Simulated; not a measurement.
Records of electronic-structure calculations.

```yaml
crystal:
  lattice:
    - [3.359, 0.0, 0.0]
    - [0.0, 3.359, 0.0]
    - [0.0, 0.0, 7.553]
  atoms:
    - { symbol: Mo, position: [0.0, 0.5, 0.2607], spin: 1.0 }
    - { symbol: Mo, position: [0.5, 0.0, 0.7393], spin: 1.0 }
    - { symbol: Ga, position: [0.5, 0.5, 0.0] }
    - { symbol: V, position: [0.0, 0.0, 0.0], spin: 2.0 }
    - { symbol: V, position: [0.0, 0.5, 0.6161], spin: 2.0 }
    - { symbol: V, position: [0.5, 0.0, 0.3839], spin: 2.0 }
magnetization:
  spin_polarized: true
kpoints:
  mp_grid: { grid: [8, 8, 4] }
scf:
  occupations: { method: fermi_dirac, width: 0.05 }
hamiltonian:
  xc: pbesol
  pseudopotentials: { kind: paw, paw: { folder: soft_1 }, xc_functional: pbe }
relax:
  f_tol: 0.015
  max_steps: 70
  cell: {}
output:
  forces: true
  stress: true
# title: V3GaMo2, from a guessed structure to a relaxed one
# method: DFT, PBEsol, plane-wave PAW, files of the set soft_1, scalar-relativistic, ferromagnetic start, cell and ions relaxed at zero pressure; PAW set soft_1
# program: unnamed code
# settings: cutoff 420 eV, 8×8×4 k-mesh, Fermi-Dirac occupations, smearing width 0.05 eV, collinear spin, PAW set soft 1, starting moments 1 1 0 2 2 2 μB
# cost: 1 run, 4.8 min in all on 4 threads of Arm Neoverse V1, shared host (the runs of this entry)
# notes: The program’s warnings: seeded moment not kept.
# space group, relaxed: P-4m2
# conventional cell: a = 3.535, b = 3.535, c = 6.863 Å; α = 90.0°, β = 90.0°, γ = 90.0°
# volume per atom: 14.30 Å³ (guess 14.20)
# total moment: 0.00 μB in the cell of 6 atoms
```

[Logs are printed without paths, hosts, clocks, repeated set-up lines and the standing remarks that a program may print on its own settings, such as how far it seeks lower states.]

[Hosts, paths, dates, database ids (printed as entryN), source tags and the programs' standing remarks are cut or masked in the printed files.]
